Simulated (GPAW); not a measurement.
Records of electronic-structure calculations.

```json
{"subject": "1T-MnO2 monolayer in an electric field", "lattice_ang": [[2.8524, 0.0, 0.0], [-1.4262, 2.4702, 0.0], [0.0, 0.0, 19.9577]], "atoms": [["O", 0.6667, 0.3333, 0.451], ["Mn", 1.0, 0.0, 0.5], ["O", 0.3333, 0.6667, 0.549]], "method": "GPAW, PAW setups; slab in vacuum (and 2 further levels or steps)", "program": "GPAW 26.7.0", "settings_of_one_run": "mode pw, cutoff 500 eV, PBE, k mesh (12, 12), fermi-dirac smearing, smearing width 0.05 eV, nbands 160, dipole on, probe 6.8 Å, vac 9 Å, collinear spin, starting moments 0 4 0 μB", "cost": "10 runs, 36 min in all on 1 thread of Arm Neoverse V1, shared host (the runs of this entry)", "notes": "One magnetic start was tried; another order may lie lower. The layer’s cell and atoms come from the relaxation; spin-orbit coupling and temperature are left out.", "results": {"work_function_both_faces_fermi_level_placed_in_the_gap_by_the_smearing": "7.17 eV", "ionisation_energy_from_the_upper_face_highest_filled_level_on_the_mesh": "7.76 eV", "electron_affinity_from_the_upper_face_lowest_empty_kohn_sham_level_on_the_mesh": "6.66 eV", "dipole_along_the_normal": "-5.3e-5 e Å, near the numerical noise", "induced_dipole_per_field": "0.120 e Å per V/Å", "out_of_plane_polarisability_per_area_alpha_eps_0_a": "3.07 Å"}}
```

[Logs are printed without paths, hosts, clocks, repeated set-up lines and the standing remarks that a program may print on its own settings, such as how far it seeks lower states.]

[Hosts, paths, dates, database ids (printed as entryN), source tags and the programs' standing remarks are cut or masked in the printed files.]
